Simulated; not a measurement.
# How the conductance of NiSi2/Si/NiSi2 changes with thickness, part 5 of 6

Aim: the conductance of NiSi2/Si/NiSi2 junctions as the barrier thickens. Both electrodes are NiSi2 fluorite(111) turned by 180 degrees (type B); the barrier is Si diamond(111) (whole bilayers). In the first transport cell, after relaxation, the nearest pair of electrode and barrier is Si–Si at 2.37 Å, along the normal, at the lower face and Si–Si at 2.37 Å, along the normal, at the upper one. All share a net of side 3.84 Å, which strains the lower electrode by +0.0 % and the barrier by -0.7 %, against typed lattice constants near PBE's. The first steps treat the bulk electrodes alone.

PBE DFT, plane waves, PAW files (the session's first sound run).

So far, transmission at the Fermi level (a spin, zone mean): step 4 (the open system: T(E)) 0.127; step 5 (conductance, atomic planes in the barrier 4, gap between the electrodes 8.71 Å) 0.152; step 6 (conductance, 56 atoms) 0.0880. Also channels of the lower lead: step 4 1.16; step 6 1.06.

### Step 7. Conductance, atomic planes in the barrier 8, gap between the electrodes 15.06 Å

Level of this step: PBE DFT, plane waves, PAW files; ballistic transmission by layer matching between semi-infinite leads.

System of this step: NiSi2/Si/NiSi2. The cell holds 58 atoms: 42 Si and 16 Ni. Cell: a = 3.840 Å, b = 3.840 Å, c = 79.844 Å, α = 90.0°, β = 90.0°, γ = 120.0°. Regions: left electrode, 25 atoms (17 Si and 8 Ni); barrier, 8 atoms (8 Si); right electrode, 25 atoms (17 Si and 8 Ni). Vacuum lies along c.

Barrier layers are added or taken out in the middle, and the relaxed faces stay.

The input, input.yaml:

```yaml
crystal:
  lattice:
    - [3.84, 0.0, 0.0]
    - [-1.92, 3.3255375505, 0.0]
    - [0.0, 0.0, 79.8438527134]
  atoms:
    - { symbol: Si, position: [0.0, 0.0, 0.0876711201] }
    - { symbol: Si, position: [0.33333333, 0.66666667, 0.1072307616] }
    - { symbol: Ni, position: [0.0, 0.0, 0.1172567682] }
    - { symbol: Si, position: [0.66666667, 0.33333333, 0.1272827749] }
    - { symbol: Si, position: [0.0, 0.0, 0.1468424164] }
    - { symbol: Ni, position: [0.66666667, 0.33333333, 0.1568684231] }
    - { symbol: Si, position: [0.33333333, 0.66666667, 0.1668944297] }
    - { symbol: Si, position: [0.66666667, 0.33333333, 0.1864540712] }
    - { symbol: Ni, position: [0.33333333, 0.66666667, 0.1964800779] }
    - { symbol: Si, position: [0.0, 0.0, 0.2065060845] }
    - { symbol: Si, position: [0.33333333, 0.66666667, 0.226065726] }
    - { symbol: Ni, position: [0.0, 0.0, 0.2360917327] }
    - { symbol: Si, position: [0.66666667, 0.33333333, 0.2461177393] }
    - { symbol: Si, position: [0.0, 0.0, 0.2656773808] }
    - { symbol: Ni, position: [0.66666667, 0.33333333, 0.2757033875] }
    - { symbol: Si, position: [0.33333333, 0.66666667, 0.2857293941] }
    - { symbol: Si, position: [0.66666667, 0.33333333, 0.3052890356] }
    - { symbol: Ni, position: [0.33333333, 0.66666667, 0.3153150423] }
    - { symbol: Si, position: [0.0, 0.0, 0.325341049] }
    - { symbol: Si, position: [0.33333333, 0.66666667, 0.3449006904] }
    - { symbol: Ni, position: [0.0, 0.0, 0.3549266971] }
    - { symbol: Si, position: [0.66666667, 0.33333333, 0.3649527038] }
    - { symbol: Si, position: [0.0, 0.0, 0.3845123453] }
    - { symbol: Ni, position: [0.66666667, 0.33333333, 0.3945383519] }
    - { symbol: Si, position: [0.33333333, 0.66666667, 0.4056970054] }
    - { symbol: Si, position: [0.33333333, 0.66666667, 0.4354021674] }
    - { symbol: Si, position: [0.66666667, 0.33333333, 0.4453732735] }
    - { symbol: Si, position: [0.66666667, 0.33333333, 0.475056913] }
    - { symbol: Si, position: [0.0, 0.0, 0.4851581015] }
    - { symbol: Si, position: [0.0, 0.0, 0.514841725] }
    - { symbol: Si, position: [0.33333333, 0.66666667, 0.5249429135] }
    - { symbol: Si, position: [0.33333333, 0.66666667, 0.5546265369] }
    - { symbol: Si, position: [0.66666667, 0.33333333, 0.5645976775] }
    - { symbol: Si, position: [0.66666667, 0.33333333, 0.5943028815] }
    - { symbol: Ni, position: [0.33333333, 0.66666667, 0.6054616481] }
    - { symbol: Si, position: [0.0, 0.0, 0.6154876547] }
    - { symbol: Si, position: [0.33333333, 0.66666667, 0.6350472962] }
    - { symbol: Ni, position: [0.0, 0.0, 0.6450733029] }
    - { symbol: Si, position: [0.66666667, 0.33333333, 0.6550993096] }
    - { symbol: Si, position: [0.0, 0.0, 0.674658951] }
    - { symbol: Ni, position: [0.66666667, 0.33333333, 0.6846849577] }
    - { symbol: Si, position: [0.33333333, 0.66666667, 0.6947109644] }
    - { symbol: Si, position: [0.66666667, 0.33333333, 0.7142706059] }
    - { symbol: Ni, position: [0.33333333, 0.66666667, 0.7242966125] }
    - { symbol: Si, position: [0.0, 0.0, 0.7343226192] }
    - { symbol: Si, position: [0.33333333, 0.66666667, 0.7538822607] }
    - { symbol: Ni, position: [0.0, 0.0, 0.7639082673] }
    - { symbol: Si, position: [0.66666667, 0.33333333, 0.773934274] }
    - { symbol: Si, position: [0.0, 0.0, 0.7934939155] }
    - { symbol: Ni, position: [0.66666667, 0.33333333, 0.8035199221] }
    - { symbol: Si, position: [0.33333333, 0.66666667, 0.8135459288] }
    - { symbol: Si, position: [0.66666667, 0.33333333, 0.8331055703] }
    - { symbol: Ni, position: [0.33333333, 0.66666667, 0.8431315769] }
    - { symbol: Si, position: [0.0, 0.0, 0.8531575836] }
    - { symbol: Si, position: [0.33333333, 0.66666667, 0.8727172251] }
    - { symbol: Ni, position: [0.0, 0.0, 0.8827432318] }
    - { symbol: Si, position: [0.66666667, 0.33333333, 0.8927692384] }
    - { symbol: Si, position: [0.0, 0.0, 0.9123288799] }
kpoints:
  mp_grid: { grid: [8, 8, 1] }
scf:
  occupations: { method: fermi_dirac, width: 0.1 }
  max_iter: 150
hamiltonian:
  xc: pbe
output:
  transmission:
    kmesh: [24, 24]
    e_range: [-0.26, 0.27]
    de: 0.0375
    leads: [[10, 13], [44, 47]]
```

Launch:

```
$ dft run input.yaml --threads 8 --pin off --max-ram 24576MiB --backend cpu --events-out ev --progress --plain --runs-dir out
```

Numbers of over 12 decimals in the logs are rounded to 6 here.

Log:

```text
[...]
Crystal: 58 atoms, lattice volume = 1019.611 Å³
Basis set: ecut = 420 eV, 19863 PW (Γ)
Bands: 286, of which v1, the nominal top of the filled ones, is band 228 counted from 1 (227 counted from 0)
Symmetry: 12 space group operations
[...]
k-points: 10 of 64
[...]
channels       : 1.060764e0 a spin
[...]
slowest decay  : 0.0350 /Å at (0.2083, 0.1667)
[...]
filled         : 21.9 meV under the level at which it is neutral
    channels       : 1.060764e0 a spin
[...]
slowest decay  : 0.0350 /Å at (0.2083, 0.1667)
  junction   : crystal 0 to crystal 1, 20.43 to 59.41 Å
    transmission   : 4.596335e-2 a spin
[...]
resistance     : 3.2330e-2 Ω µm² beyond half of each lead's own
[key lines of the parts left out:]
SCF converged after 10 iterations
Free energy (F): -120153.465312 eV
Fermi energy:    8.486114 eV
```

Run time: 3.1 min. Hardware: 8 threads of Arm Neoverse V2, shared host; peak memory 12 GiB; 20 min of CPU time.

One spin. Table of transmission, zone mean by energy, zero at the Fermi level:

```tsv
energy (eV)	transmission, zone mean
-0.260	0.0359
-0.223	0.0495
-0.185	0.0517
-0.147	0.0658
-0.110	0.0571
-0.072	0.0516
-0.035	0.0607
0.003	0.0460
0.040	0.0351
0.077	0.0324
0.115	0.0462
0.152	0.0450
0.190	0.0351
0.228	0.0339
0.265	0.0292
```

G = 2.9e13 S/m² (1/G = 0.0339 Ω µm²), 0.56 times the step before of this kind. The largest error estimate is 34 %, from the mesh across the current. In the worse lead the potential repeats within 7.4 meV, which the program lets pass, though it still puts 9.7 % of error on the junction's conductance through them.

### Step 8. Conductance, atomic planes in the barrier 12, gap between the electrodes 21.41 Å

System of this step: NiSi2/Si/NiSi2. The cell holds 62 atoms: 46 Si and 16 Ni. Cell: a = 3.840 Å, b = 3.840 Å, c = 86.197 Å, α = 90.0°, β = 90.0°, γ = 120.0°. Regions: left electrode, 25 atoms (17 Si and 8 Ni); barrier, 12 atoms (12 Si); right electrode, 25 atoms (17 Si and 8 Ni). Vacuum lies along c.

Barrier layers are added or taken out in the middle, and the relaxed faces stay.

The input, input.yaml:

```yaml
crystal:
  lattice:
    - [3.84, 0.0, 0.0]
    - [-1.92, 3.3255375505, 0.0]
    - [0.0, 0.0, 86.1969980446]
  atoms:
    - { symbol: Si, position: [0.0, 0.0, 0.0812093247] }
    - { symbol: Si, position: [0.33333333, 0.66666667, 0.0993273238] }
    - { symbol: Ni, position: [0.0, 0.0, 0.1086143641] }
    - { symbol: Si, position: [0.66666667, 0.33333333, 0.1179014045] }
    - { symbol: Si, position: [0.0, 0.0, 0.1360194036] }
    - { symbol: Ni, position: [0.66666667, 0.33333333, 0.145306444] }
    - { symbol: Si, position: [0.33333333, 0.66666667, 0.1545934843] }
    - { symbol: Si, position: [0.66666667, 0.33333333, 0.1727114834] }
    - { symbol: Ni, position: [0.33333333, 0.66666667, 0.1819985238] }
    - { symbol: Si, position: [0.0, 0.0, 0.1912855641] }
    - { symbol: Si, position: [0.33333333, 0.66666667, 0.2094035632] }
    - { symbol: Ni, position: [0.0, 0.0, 0.2186906036] }
    - { symbol: Si, position: [0.66666667, 0.33333333, 0.2279776439] }
    - { symbol: Si, position: [0.0, 0.0, 0.2460956431] }
    - { symbol: Ni, position: [0.66666667, 0.33333333, 0.2553826834] }
    - { symbol: Si, position: [0.33333333, 0.66666667, 0.2646697238] }
    - { symbol: Si, position: [0.66666667, 0.33333333, 0.2827877229] }
    - { symbol: Ni, position: [0.33333333, 0.66666667, 0.2920747632] }
    - { symbol: Si, position: [0.0, 0.0, 0.3013618036] }
    - { symbol: Si, position: [0.33333333, 0.66666667, 0.3194798027] }
    - { symbol: Ni, position: [0.0, 0.0, 0.3287668431] }
    - { symbol: Si, position: [0.66666667, 0.33333333, 0.3380538834] }
    - { symbol: Si, position: [0.0, 0.0, 0.3561718825] }
    - { symbol: Ni, position: [0.66666667, 0.33333333, 0.3654589229] }
    - { symbol: Si, position: [0.33333333, 0.66666667, 0.3757951284] }
    - { symbol: Si, position: [0.33333333, 0.66666667, 0.403310873] }
    - { symbol: Si, position: [0.66666667, 0.33333333, 0.4125470591] }
    - { symbol: Si, position: [0.66666667, 0.33333333, 0.4400428676] }
    - { symbol: Si, position: [0.0, 0.0, 0.4493995485] }
    - { symbol: Si, position: [0.0, 0.0, 0.476895342] }
    - { symbol: Si, position: [0.33333333, 0.66666667, 0.4862520229] }
    - { symbol: Si, position: [0.33333333, 0.66666667, 0.5137478164] }
    - { symbol: Si, position: [0.66666667, 0.33333333, 0.5231044973] }
    - { symbol: Si, position: [0.66666667, 0.33333333, 0.5506002908] }
    - { symbol: Si, position: [0.0, 0.0, 0.5599569718] }
    - { symbol: Si, position: [0.0, 0.0, 0.5874527652] }
    - { symbol: Si, position: [0.33333333, 0.66666667, 0.5966889834] }
    - { symbol: Si, position: [0.33333333, 0.66666667, 0.6242047669] }
    - { symbol: Ni, position: [0.0, 0.0, 0.6345410771] }
    - { symbol: Si, position: [0.66666667, 0.33333333, 0.6438281175] }
    - { symbol: Si, position: [0.0, 0.0, 0.6619461166] }
    - { symbol: Ni, position: [0.66666667, 0.33333333, 0.6712331569] }
    - { symbol: Si, position: [0.33333333, 0.66666667, 0.6805201973] }
    - { symbol: Si, position: [0.66666667, 0.33333333, 0.6986381964] }
    - { symbol: Ni, position: [0.33333333, 0.66666667, 0.7079252368] }
    - { symbol: Si, position: [0.0, 0.0, 0.7172122771] }
    - { symbol: Si, position: [0.33333333, 0.66666667, 0.7353302762] }
    - { symbol: Ni, position: [0.0, 0.0, 0.7446173166] }
    - { symbol: Si, position: [0.66666667, 0.33333333, 0.7539043569] }
    - { symbol: Si, position: [0.0, 0.0, 0.7720223561] }
    - { symbol: Ni, position: [0.66666667, 0.33333333, 0.7813093964] }
    - { symbol: Si, position: [0.33333333, 0.66666667, 0.7905964368] }
    - { symbol: Si, position: [0.66666667, 0.33333333, 0.8087144359] }
    - { symbol: Ni, position: [0.33333333, 0.66666667, 0.8180014762] }
    - { symbol: Si, position: [0.0, 0.0, 0.8272885166] }
    - { symbol: Si, position: [0.33333333, 0.66666667, 0.8454065157] }
    - { symbol: Ni, position: [0.0, 0.0, 0.854693556] }
    - { symbol: Si, position: [0.66666667, 0.33333333, 0.8639805964] }
    - { symbol: Si, position: [0.0, 0.0, 0.8820985955] }
    - { symbol: Ni, position: [0.66666667, 0.33333333, 0.8913856359] }
    - { symbol: Si, position: [0.33333333, 0.66666667, 0.9006726762] }
    - { symbol: Si, position: [0.66666667, 0.33333333, 0.9187906753] }
kpoints:
  mp_grid: { grid: [8, 8, 1] }
scf:
  occupations: { method: fermi_dirac, width: 0.1 }
  max_iter: 150
hamiltonian:
  xc: pbe
output:
  transmission:
    kmesh: [24, 24]
    e_range: [-0.26, 0.27]
    de: 0.0375
    leads: [[10, 13], [48, 51]]
```

Log:

```text
[...]
Crystal: 62 atoms, lattice volume = 1100.741 Å³
Basis set: ecut = 420 eV, 21421 PW (Γ)
Bands: 298, of which v1, the nominal top of the filled ones, is band 236 counted from 1 (235 counted from 0)
Symmetry: 12 space group operations
[...]
k-points: 10 of 64
[...]
channels       : 1.060764e0 a spin
[...]
slowest decay  : 0.0352 /Å at (0.2083, 0.1667)
[...]
filled         : 21.8 meV under the level at which it is neutral
    channels       : 1.060764e0 a spin
[...]
slowest decay  : 0.0352 /Å at (0.2083, 0.1667)
  junction   : crystal 0 to crystal 1, 20.43 to 65.77 Å
    transmission   : 1.450861e-2 a spin
[...]
resistance     : 9.1869e-2 Ω µm² beyond half of each lead's own
[key lines of the parts left out:]
SCF converged after 11 iterations
Free energy (F): -122696.699066 eV
Fermi energy:    8.321281 eV
```

Run time: 3.7 min. Hardware: 8 threads; peak memory 13 GiB; 23 min of CPU time.

One spin. Table of transmission, zone mean by energy, zero at the Fermi level:

```tsv
energy (eV)	transmission, zone mean
-0.260	0.0208
-0.223	0.0327
-0.185	0.0213
-0.147	0.0223
-0.110	0.0221
-0.072	0.0213
-0.035	0.0259
0.003	0.0145
0.040	0.0104
0.077	0.0115
0.115	0.00984
0.152	0.00682
0.190	0.00583
0.228	0.00559
0.265	0.00507
```

G = 1.1e13 S/m² (1/G = 0.0935 Ω µm²), 0.36 times the step before of this kind. The largest error estimate is 42 %, from the leads' potential steps. In the worse lead the potential repeats within 7.3 meV, which the program lets pass, though it still puts 42 % of error on the junction's conductance through them.

(Part 5 of 6 ends here.)

[Logs are printed without paths, hosts, clocks, repeated set-up lines and the standing remarks that a program may print on its own settings, such as how far it seeks lower states.]

[Hosts, paths, dates, database ids (printed as entryN), source tags and the programs' standing remarks are cut or masked in the printed files.]
